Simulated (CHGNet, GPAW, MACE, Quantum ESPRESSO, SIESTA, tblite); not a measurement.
# Which run comes nearest? Random wurtzite alloy of AlN and GaN (72 atoms)

The cell holds 72 atoms: 27 Ga, 36 N and 9 Al. Its edges and angles: a = 9.509 Å, b = 9.509 Å, c = 10.268 Å, α = 90.0°, β = 90.0°, γ = 120.0°. It derives from AlN (wurtzite), repeated 3×3×2. Wurtzite AlN, 3 x 3 x 2 conventional cells, 27 of 36 Al sites given to Ga at random (x = 0.750), lattice by Vegard's rule (a = 3.17 Å, c = 5.134 Å); not relaxed, displaced by a Gaussian of 0.02 Å. Then every atom was moved at random, 0.05 Å r.m.s. a Cartesian component.

Geometry: as built.

The reference, a calculation:

* method: Kohn-Sham DFT, PBE, SSSP efficiency 1.3.0 pseudopotentials, plane waves (Quantum ESPRESSO 7.5); sssp-pbe-1.3.0-efficiency, cutoffs 70/560 Ry, Γ point
* r.m.s. force component: 1.455 eV/Å
* longest force: 5.461 eV/Å
* pressure: 8.054 GPa
* gap (highest filled to lowest empty level): 2.236 eV
* time: 28 min on 1 thread of Intel Xeon Platinum 8488C (Sapphire Rapids), shared host
* CPU time: 28 min

Runs, in no order:
A. MACE MPA-0 medium potential: machine-learned interatomic potential MACE MPA-0 medium, trained on PBE(+U) plane-wave data
B. CHGNet r2SCAN potential: machine-learned interatomic potential CHGNet r2SCAN, trained on r2SCAN plane-wave data
C. SIESTA PBE, DZP, shift 0.01 Ry, mesh 500 Ry: Kohn-Sham DFT, PBE, PseudoDojo 0.4.1 norm-conserving pseudopotentials (converted to PSML), numerical atomic orbitals (DZP), diagonalisation
D. MACE MP-0b3 medium potential: machine-learned interatomic potential MACE MP-0b3 medium, trained on PBE(+U) plane-wave data

Q: Order them from the smallest to the largest r.m.s. force difference.

C, A, D, B.

| run | Δ force, r.m.s. (meV/Å) | share of r.m.s. force (%) |
| --- | --- | --- |
| C. SIESTA PBE, DZP, shift 0.01 Ry, mesh 500 Ry | 72.1 | 4.96 |
| A. MACE MPA-0 medium potential | 118 | 8.08 |
| D. MACE MP-0b3 medium potential | 309 | 21.2 |
| B. CHGNet r2SCAN potential | 535 | 36.7 |

Machine-learned potentials mimic data converged in k, so the reference's own k-point error enters their differences. The electronic-structure runs sample only Γ, in a cell whose shortest periodic width is 8 Å.

[Hosts, paths, dates, database ids (printed as entryN), source tags and the programs' standing remarks are cut or masked in the printed files.]
